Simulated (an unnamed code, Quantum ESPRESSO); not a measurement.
# STM maps of graphene, 3×3 cell, one C replaced by N, part 2 of 4

What would a tunnelling microscope show on graphene, 3×3 cell, one C replaced by N at either bias?

Quantum ESPRESSO 7.5; plane-wave DFT, PBEsol, GBRV ultrasoft pseudopotentials; geometry and cross-check by the unnamed code with PAW datasets.

So far: Set-up; Relaxation with the unnamed code.

## Step 3: Self-consistent run

Both faces are alike, so no dipole correction is needed.

Level of this step: plane-wave DFT, PBEsol, GBRV ultrasoft pseudopotentials (Quantum ESPRESSO 7.5).

Input file scf.in:

```
&control
  prefix = 'scf'
  outdir = './out'
  pseudo_dir = './pseudo'
  calculation = 'scf'
  tprnfor = .true.
/
&system
  ibrav = 0
  nat = 18
  ntyp = 2
  ecutwfc = 40
  ecutrho = 200
  occupations = 'smearing'
  smearing = 'gaussian'
  degauss = 0.01
  nspin = 2
  starting_magnetization(1) = 0.17
/
&electrons
  conv_thr = 1e-07
  mixing_beta = 0.4
  electron_maxstep = 120
  mixing_mode = 'local-TF'
/
ATOMIC_SPECIES
  N   14.0070  n_pbesol_v1.2.uspp.F.UPF
  C   12.0110  c_pbesol_v1.2.uspp.F.UPF
CELL_PARAMETERS angstrom
  7.40099999999502 0.00000000000000 0.00000000000000
  -3.70049999999751 6.40945401340432 0.00000000000000
  0.00000000000000 0.00000000000000 15.00000000000000
ATOMIC_POSITIONS crystal
  N   0.222222222222 0.111111111111 0.500000000000
  C   0.222576096645 0.443524080754 0.500000000000
  C   0.222576096645 0.779052015892 0.500000000000
  C   0.554281317442 0.110757236688 0.500000000000
  C   0.554281317442 0.443524080754 0.500000000000
  C   0.555555555556 0.777777777778 0.500000000000
  C   0.889809252580 0.110757236688 0.500000000000
  C   0.888888888889 0.444444444444 0.500000000000
  C   0.889809252580 0.779052015892 0.500000000000
  C   0.111620586036 0.221712747297 0.500000000000
  C   0.110588971043 0.555294485521 0.500000000000
  C   0.111620586036 0.889907838739 0.500000000000
  C   0.443425494594 0.221712747297 0.500000000000
  C   0.444520212965 0.555707092597 0.500000000000
  C   0.444520212965 0.888813120368 0.500000000000
  C   0.778038847812 0.222744362290 0.500000000000
  C   0.778038847812 0.555294485521 0.500000000000
  C   0.777626240736 0.888813120368 0.500000000000
K_POINTS automatic
  4 4 1 0 0 0
```

Command:

```
OMP_NUM_THREADS=1 mpirun -n 4 pw.x -nk 1 -in scf.in > scf.out
```

The program printed:

```text
Program PWSCF v.7.5 starts
[citation notice left out]

     Parallel version (MPI & OpenMP), running on       4 processor cores
     Number of MPI processes:                 4
     Threads/MPI process:                     1

     MPI processes distributed on     1 nodes
[...]
Current dimensions of program PWSCF are:
     Max number of different atomic species (ntypx) = 10
     Max number of k-points (npk) =  40000
     Max angular momentum in pseudopotentials (lmaxx) =  4
     Message from routine setup:
     using ibrav=0 with symmetry is DISCOURAGED, use correct ibrav instead

     R & G space division:  proc/nbgrp/npool/nimage =       4
     Subspace diagonalization in iterative solution of the eigenvalue problem:
     a serial algorithm will be used

     Parallelization info
     --------------------
     sticks:   dense  smooth     PW     G-vecs:    dense   smooth      PW
     Min         678     540    145                57384    41008    5773
     Max         679     541    146                57389    41011    5782
     Sum        2713    2161    583               229543   164035   23117

     Using Slab Decomposition

     bravais-lattice index     =            0
     lattice parameter (alat)  =      13.9859  a.u.
     unit-cell volume          =    4801.7473 (a.u.)^3
     number of atoms/cell      =           18
     number of atomic types    =            2
     number of electrons       =        73.00
     number of Kohn-Sham states=           44
     kinetic-energy cutoff     =      40.0000  Ry
     charge density cutoff     =     200.0000  Ry
     scf convergence threshold =      1.0E-07
     mixing beta               =       0.4000
     number of iterations used =            8  local-TF  mixing
     Exchange-correlation= SLA  PW   PSX  PSC
                           (   1   4  10   8   0   0   0)

     celldm(1)=  13.985863  celldm(2)=   0.000000  celldm(3)=   0.000000
     celldm(4)=   0.000000  celldm(5)=   0.000000  celldm(6)=   0.000000

     crystal axes: (cart. coord. in units of alat)
               a(1) = (   1.000000   0.000000   0.000000 )
               a(2) = (  -0.500000   0.866025   0.000000 )
               a(3) = (   0.000000   0.000000   2.026753 )

     reciprocal axes: (cart. coord. in units 2 pi/alat)
               b(1) = (  1.000000  0.577350 -0.000000 )
               b(2) = (  0.000000  1.154701  0.000000 )
               b(3) = (  0.000000 -0.000000  0.493400 )

     PseudoPot. # 1 for N  read from file:
     ./pseudo/n_pbesol_v1.2.uspp.F.UPF
     Pseudo is Ultrasoft + core correction, Zval =  5.0
     Generated by new atomic code, or converted to UPF format
     Using radial grid of  729 points,  4 beta functions with:
                l(1) =   0
                l(2) =   0
                l(3) =   1
                l(4) =   1
     Q(r) pseudized with  8 coefficients,  rinner =    0.900   0.900   0.900

     PseudoPot. # 2 for C  read from file:
     ./pseudo/c_pbesol_v1.2.uspp.F.UPF
     Pseudo is Ultrasoft + core correction, Zval =  4.0
     Generated by new atomic code, or converted to UPF format
     Using radial grid of  721 points,  4 beta functions with:
                l(1) =   0
                l(2) =   0
                l(3) =   1
                l(4) =   1
     Q(r) pseudized with  8 coefficients,  rinner =    1.100   1.100   1.100

     atomic species   valence    mass     pseudopotential
     N                 5.00    14.00700     N ( 1.00)
     C                 4.00    12.01100     C ( 1.00)

     Starting magnetic structure
     atomic species   magnetization
     N               0.170
     C               0.000

     12 Sym. Ops. (no inversion) found ( 8 have fractional translation)

   Cartesian axes

     site n.     atom                  positions (alat units)
         1        N      tau(   1) = (   0.1666667   0.0962250   1.0133766  )
         2        C      tau(   2) = (   0.0008141   0.3841031   1.0133766  )
         3        C      tau(   3) = (  -0.1669499   0.6746788   1.0133766  )
         4        C      tau(   4) = (   0.4989027   0.0959186   1.0133766  )
         5        C      tau(   5) = (   0.3325193   0.3841031   1.0133766  )
         6        C      tau(   6) = (   0.1666667   0.6735753   1.0133766  )
         7        C      tau(   7) = (   0.8344306   0.0959186   1.0133766  )
         8        C      tau(   8) = (   0.6666667   0.3849002   1.0133766  )
         9        C      tau(   9) = (   0.5002832   0.6746788   1.0133766  )
        10        C      tau(  10) = (   0.0007642   0.1920089   1.0133766  )
        11        C      tau(  11) = (  -0.1670583   0.4808991   1.0133766  )
        12        C      tau(  12) = (  -0.3333333   0.7706828   1.0133766  )
        13        C      tau(  13) = (   0.3325691   0.1920089   1.0133766  )
        14        C      tau(  14) = (   0.1666667   0.4812565   1.0133766  )
        15        C      tau(  15) = (   0.0001137   0.7697347   1.0133766  )
        16        C      tau(  16) = (   0.6666667   0.1929023   1.0133766  )
        17        C      tau(  17) = (   0.5003916   0.4808991   1.0133766  )
        18        C      tau(  18) = (   0.3332197   0.7697347   1.0133766  )

     number of k points=     4  Gaussian smearing, width (Ry)=  0.0100
                       cart. coord. in units 2pi/alat
        k(    1) = (   0.0000000   0.0000000   0.0000000), wk =   0.0625000
        k(    2) = (   0.0000000   0.2886751   0.0000000), wk =   0.3750000
        k(    3) = (   0.0000000  -0.5773503   0.0000000), wk =   0.1875000
        k(    4) = (   0.2500000   0.4330127   0.0000000), wk =   0.3750000

     Dense  grid:   229543 G-vectors     FFT dimensions: (  72,  72, 128)

     Smooth grid:   164035 G-vectors     FFT dimensions: (  60,  60, 120)

     Generating pointlists ...
     new r_m :   0.0790 (alat units)  1.1052 (a.u.) for type    1
     new r_m :   0.0790 (alat units)  1.1052 (a.u.) for type    2

     Initial potential from superposition of free atoms

     starting charge      72.9993, renormalised to      73.0000

     negative rho (up, down):  1.207E-03 1.206E-03
     Starting wfcs are   72 randomized atomic wfcs

     Self-consistent Calculation

     iteration #  1     ecut=    40.00 Ry     beta= 0.40
     Davidson diagonalization with overlap
     ethr =  1.00E-02,  avg # of iterations =  2.0
[...]
iteration # 11     ecut=    40.00 Ry     beta= 0.40
[...]
negative rho (up, down):  4.998E-04 4.996E-04

[...]
total energy              =    -215.10418819 Ry
     estimated scf accuracy    <       0.00004512 Ry

     total magnetization       =    -0.00 Bohr mag/cell
     absolute magnetization    =     0.00 Bohr mag/cell

     iteration # 12     ecut=    40.00 Ry     beta= 0.40
[...]
negative rho (up, down):  5.751E-04 5.750E-04

[...]
total energy              =    -215.10419449 Ry
     estimated scf accuracy    <       0.00000303 Ry

     total magnetization       =     0.00 Bohr mag/cell
     absolute magnetization    =     0.00 Bohr mag/cell

     iteration # 13     ecut=    40.00 Ry     beta= 0.40
[...]
negative rho (up, down):  5.311E-04 5.311E-04

[...]
total energy              =    -215.10419665 Ry
     estimated scf accuracy    <       0.00000061 Ry

     total magnetization       =    -0.00 Bohr mag/cell
     absolute magnetization    =     0.00 Bohr mag/cell

     iteration # 14     ecut=    40.00 Ry     beta= 0.40
[...]
negative rho (up, down):  5.299E-04 5.299E-04

     Magnetic moment per site  (integrated on atomic sphere of radius R)
     atom   1 (R=0.079)  charge=  2.6944  magn=  0.0000
     atom   2 (R=0.079)  charge=  1.6866  magn=  0.0000
     atom   3 (R=0.079)  charge=  1.6866  magn=  0.0000
     atom   4 (R=0.079)  charge=  1.6866  magn=  0.0000
     atom   5 (R=0.079)  charge=  1.6866  magn=  0.0000
     atom   6 (R=0.079)  charge=  1.6936  magn=  0.0000
     atom   7 (R=0.079)  charge=  1.6866  magn=  0.0000
     atom   8 (R=0.079)  charge=  1.6962  magn=  0.0000
     atom   9 (R=0.079)  charge=  1.6866  magn=  0.0000
     atom  10 (R=0.079)  charge=  1.6628  magn= -0.0000
     atom  11 (R=0.079)  charge=  1.6837  magn= -0.0000
     atom  12 (R=0.079)  charge=  1.6628  magn= -0.0000
     atom  13 (R=0.079)  charge=  1.6628  magn= -0.0000
     atom  14 (R=0.079)  charge=  1.6941  magn= -0.0000
     atom  15 (R=0.079)  charge=  1.6941  magn= -0.0000
     atom  16 (R=0.079)  charge=  1.6837  magn= -0.0000
     atom  17 (R=0.079)  charge=  1.6837  magn= -0.0000
     atom  18 (R=0.079)  charge=  1.6941  magn= -0.0000

[...]
End of self-consistent calculation

 ------ SPIN UP ------------

          k = 0.0000 0.0000 0.0000 ( 20475 PWs)   bands (ev):

   -23.1384 -20.4440 -19.0390 -19.0390 -18.6317 -18.6317 -18.5672 -15.3792
   -14.7300 -14.7300 -14.3872 -12.9440 -12.9440 -12.0038 -11.8078 -11.8078
   -11.4823 -11.4823 -11.4377  -9.8120  -8.4684  -8.4684  -7.8253  -7.6356
    -7.5510  -7.5510  -7.4667  -6.6051  -6.6051  -6.3649  -6.3649  -6.3054
    -5.0830  -5.0830  -2.5861  -1.8955  -1.8955  -1.8199   1.5335   1.8944
     2.4315   2.6812   2.9637   2.9637

          k = 0.0000 0.2887 0.0000 ( 20502 PWs)   bands (ev):

   -23.1155 -20.5383 -19.5303 -19.3455 -18.5373 -18.0224 -17.4122 -16.2971
   -15.7085 -14.2370 -14.1574 -13.8317 -12.7415 -12.7022 -12.0753 -11.7588
   -10.5939 -10.5764  -9.6580  -9.5942  -8.9306  -8.7712  -8.3039  -8.1106
    -7.9183  -7.8234  -7.2423  -7.0581  -7.0236  -5.9966  -5.7244  -5.6255
    -5.4050  -5.0930  -3.5472  -3.2049  -0.9981  -0.5724   0.6702   1.5921
     1.7571   1.8389   2.6469   2.9080

          k = 0.0000-0.5774 0.0000 ( 20498 PWs)   bands (ev):

   -23.0917 -20.6168 -19.8189 -19.4948 -17.9481 -17.2010 -17.0666 -16.8792
   -16.1364 -15.3469 -13.9651 -13.8199 -13.2827 -13.1355 -11.0341 -10.6304
   -10.0855  -9.8748  -9.6771  -9.6527  -9.4028  -8.6289  -8.6120  -8.5460
    -8.2899  -7.4747  -7.4160  -7.2177  -7.1988  -6.4384  -5.9789  -5.2939
    -4.6063  -4.5747  -4.4058  -4.1443  -0.6254   0.1620   0.5423   0.6857
     0.7414   2.3883   2.4629   3.2973

          k = 0.2500 0.4330 0.0000 ( 20548 PWs)   bands (ev):

   -23.0918 -20.5413 -20.1358 -18.9513 -18.4157 -17.4808 -16.9788 -16.3933
   -15.9952 -15.0884 -14.7152 -14.4759 -12.7783 -11.9583 -11.4597 -11.2038
   -10.5727  -9.8263  -9.4210  -9.3076  -9.1856  -8.8575  -8.5306  -8.4161
    -8.3707  -8.0392  -7.1518  -7.1008  -6.6749  -6.3503  -6.0448  -5.9542
    -4.9457  -4.4945  -4.2218  -3.7255  -0.7734  -0.2096   0.1049   0.8092
     2.2019   2.2079   2.6078   3.0536

 ------ SPIN DOWN ----------

          k = 0.0000 0.0000 0.0000 ( 20475 PWs)   bands (ev):

   -23.1382 -20.4439 -19.0390 -19.0390 -18.6317 -18.6317 -18.5672 -15.3792
   -14.7300 -14.7300 -14.3872 -12.9440 -12.9440 -12.0038 -11.8078 -11.8078
   -11.4823 -11.4823 -11.4377  -9.8120  -8.4683  -8.4683  -7.8253  -7.6356
    -7.5510  -7.5510  -7.4667  -6.6051  -6.6051  -6.3649  -6.3649  -6.3054
    -5.0830  -5.0830  -2.5861  -1.8956  -1.8956  -1.8199   1.5336   1.8944
     2.4315   2.6812   2.9637   2.9637

          k = 0.0000 0.2887 0.0000 ( 20502 PWs)   bands (ev):

   -23.1153 -20.5382 -19.5303 -19.3455 -18.5373 -18.0224 -17.4122 -16.2971
   -15.7085 -14.2370 -14.1573 -13.8317 -12.7415 -12.7022 -12.0753 -11.7588
   -10.5939 -10.5764  -9.6580  -9.5942  -8.9306  -8.7711  -8.3039  -8.1106
    -7.9183  -7.8234  -7.2423  -7.0580  -7.0236  -5.9966  -5.7244  -5.6255
    -5.4050  -5.0930  -3.5472  -3.2049  -0.9981  -0.5724   0.6702   1.5921
     1.7571   1.8389   2.6469   2.9080

[...]
the Fermi energy is    -0.8863 ev

!    total energy              =    -215.10419663 Ry
     estimated scf accuracy    <       0.00000010 Ry
     smearing contrib. (-TS)   =      -0.00217641 Ry
     internal energy E=F+TS    =    -215.10202022 Ry

     The total energy is F=E-TS. E is the sum of the following terms:
     one-electron contribution =   -1457.90164951 Ry
     hartree contribution      =     741.10635916 Ry
     xc contribution           =     -66.43962372 Ry
     ewald contribution        =     568.13289385 Ry

     total magnetization       =    -0.00 Bohr mag/cell
     absolute magnetization    =     0.00 Bohr mag/cell

     convergence has been achieved in  14 iterations

     negative rho (up, down):  5.299E-04 5.299E-04

     Forces acting on atoms (cartesian axes, Ry/au):

     atom    1 type  1   force =     0.00000000   -0.00000000    0.00000000
     atom    2 type  2   force =    -0.00032924    0.00016419    0.00000000
     atom    3 type  2   force =    -0.00002243   -0.00036722   -0.00000000
     atom    4 type  2   force =     0.00030681    0.00020303    0.00000000
     atom    5 type  2   force =     0.00032924    0.00016419    0.00000000
     atom    6 type  2   force =    -0.00000000   -0.00000000    0.00000000
     atom    7 type  2   force =    -0.00030681    0.00020303   -0.00000000
     atom    8 type  2   force =    -0.00000000   -0.00000000    0.00000000
     atom    9 type  2   force =     0.00002243   -0.00036722    0.00000000
     atom   10 type  2   force =     0.00266588   -0.00153915    0.00000000
     atom   11 type  2   force =     0.00017876    0.00010321    0.00000000
     atom   12 type  2   force =     0.00000000    0.00307829    0.00000000
     atom   13 type  2   force =    -0.00266588   -0.00153915    0.00000000
     atom   14 type  2   force =    -0.00000000    0.00019477    0.00000000
     atom   15 type  2   force =     0.00016867   -0.00009738    0.00000000
     atom   16 type  2   force =    -0.00000000   -0.00020642    0.00000000
     atom   17 type  2   force =    -0.00017876    0.00010321    0.00000000
     atom   18 type  2   force =    -0.00016867   -0.00009738    0.00000000

     Total force =     0.005430     Total SCF correction =     0.000259

[...]
=------------------------------------------------------------------------------=
   JOB DONE.
=------------------------------------------------------------------------------=
```

Read from the output:

```
free energy             : -2926.6417 eV
energy at zero smearing : -2926.6269 eV
Fermi energy            : -0.8863 eV
```

By routine:

```
     routine  calls
       PWSCF      1
   electrons      1
     c_bands     14
     cegterg    112
       h_psi    605
        fftw  30296
    vloc_psi    605
    sum_band     14
      calbec    749
h_psi:calbec    605
  add_vuspsi    605
       s_psi    605
     mix_rho     14
    init_run      1
```

## Step 4: Potential by pp.x

The electrostatic potential (plot_num = 11) is written and averaged over planes.

Input file pot.in:

```
&inputpp
  prefix = 'scf'
  outdir = './out'
  filplot = 'pot.dat'
  plot_num = 11
/
```

Command:

```
OMP_NUM_THREADS=1 mpirun -n 4 pp.x -in pot.in > pot.out
```

The program printed:

```text
[banner, memory and clock lines left out]
Program POST-PROC v.7.5 starts

          URL

     ./out/scf.save/

     IMPORTANT: XC functional enforced from input :
     Exchange-correlation= PBESOL
                           (   1   4  10   8   0   0   0)
     Any further DFT definition will be discarded
     Please, verify this is what you really want

     negative rho (up, down):  5.299E-04 5.299E-04

     Calling punch_plot, plot_num =  11
     Writing data to file  pot.dat
     Message from routine chdens:
     namelist plot not found or invalid, exiting
```

Hardware: 4 MPI ranks.

This step gave:

| Quantity | Value |
| --- | --- |
| work function of the upper face | 3.431 eV |
| slope of the potential above | -1.82e-5 eV/Å |
| upper vacuum line continued to the top atoms, over the Fermi level | 3.431 eV |
| work function of the lower face | 3.431 eV |
| slope of the potential below | -3.95e-5 eV/Å |
| lower vacuum line continued to the bottom atoms, over the Fermi level | 3.431 eV |

Electrostatic potential energy of an electron; zero at the Fermi level. The potential energy, planar mean by z:

z (Å), potential energy, planar mean (eV) and a bar from the least value:
```
      0.0        3.4 ##############################
      0.5        3.4 ##############################
      1.0        3.4 ##############################
      1.5        3.4 ##############################
      2.0        3.4 ##############################
      2.5        3.4 ##############################
      3.0        3.4 ##############################
      3.5        3.4 ##############################
      4.0        3.4 ##############################
      4.5        3.4 ##############################
      5.0        3.4 ##############################
      5.5        3.4 ##############################
      6.0        3.0 ##############################
      6.5        1.0 ############################
      7.0      -10.1 ##################
      7.5      -30.0 
      8.0      -10.1 ##################
      8.5        1.0 ############################
      9.0        3.0 ##############################
      9.5        3.4 ##############################
     10.0        3.4 ##############################
     10.5        3.4 ##############################
     11.0        3.4 ##############################
     11.5        3.4 ##############################
     12.0        3.4 ##############################
     12.5        3.4 ##############################
     13.0        3.4 ##############################
     13.5        3.4 ##############################
     14.0        3.4 ##############################
     14.5        3.4 ##############################
```

The vacuum is flat to 0.1 meV/Å, so its level is well defined. Inside the slab the curve depends on the local part of the pseudopotentials; only the vacuum level has a meaning of its own.

(Continued in part 3 of 4.)

[Logs are printed without paths, hosts, clocks, repeated set-up lines and the standing remarks that a program may print on its own settings, such as how far it seeks lower states.]

[Hosts, paths, dates, database ids (printed as entryN), source tags and the programs' standing remarks are cut or masked in the printed files.]

[Maps of the electrostatic potential energy from the unnamed code leave out the sawtooth potential of an applied field or a dipole correction, so their vacuum need not be flat; planar profiles and work functions include it.]
